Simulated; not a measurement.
Computed results, one entry a study.

### Li4HfSc (built on the sites of a database entry of ScCu4Sn): relaxing the cell for a phonon run

It takes space group F-43m (No. 216, cubic). Conventional cell: a = 7.706 Å, b = 7.706 Å, c = 7.706 Å, α = 90.00°, β = 90.00°, γ = 90.00°. Nearest to Sc lie 12 Li at 3.20 Å and 4 Hf at 3.34 Å. Nearest to Li lie 6 Li at 2.71 to 2.74 Å and 3 Hf at 3.19 Å and 3 Sc at 3.20 Å. Nearest to Hf lie 12 Li at 3.19 Å and 4 Sc at 3.34 Å. Farther neighbours are not listed.

```xyz
6
Lattice="0.0000 3.8529 3.8529 3.8529 0.0000 3.8529 3.8529 3.8529 0.0000" Properties=species:S:1:pos:R:3 pbc="T T T"
Sc    0.0000    0.0000    0.0000
Li    2.8949    2.8949    2.8949
Li    2.8949    4.8109    4.8109
Li    4.8109    4.8109    2.8949
Li    4.8109    2.8949    4.8109
Hf    5.7793    5.7793    5.7793
```

| Property | Result |
| --- | --- |
| method | DFT PBE, scalar-relativistic, plane waves, norm-conserving pseudopotentials |
| program | unnamed code |
| settings of one run | cutoff 1143 eV, 8×8×8 k-mesh, Methfessel-Paxton occupations, smearing width 0.2 eV |
| cost | 4 runs, 42 s in all on 8 threads of AMD EPYC 7R13 (Zen 3), shared host (the runs of this entry) |
| notes | The structure was built from a prototype and need not be the compound’s stable phase. The runs are without spin polarisation, although the cell has an odd electron count. Spin-orbit coupling is left out, which can matter for the heavy elements here. The starting cell was built on a prototype and not taken from a measurement, so the phase need not exist. |
| space group after relaxation (within 0.01 Å) | F-43m |
| lattice constant a | 7.706 Å |
| lattice constant b | 7.706 Å |
| lattice constant c | 7.706 Å |
| volume per atom | 19.1 Å³ |

The largest force component left is 0.0097 meV/Å and the pressure is 0.000 GPa, within the tolerances set. The cell now holds 19.07 Å³/atom. The relaxation keeps the symmetry of its start, so it says nothing on stability against lower symmetry.

[Logs are printed without paths, hosts, clocks, repeated set-up lines and the standing remarks that a program may print on its own settings, such as how far it seeks lower states.]

[Hosts, paths, dates, database ids (printed as entryN), source tags and the programs' standing remarks are cut or masked in the printed files.]
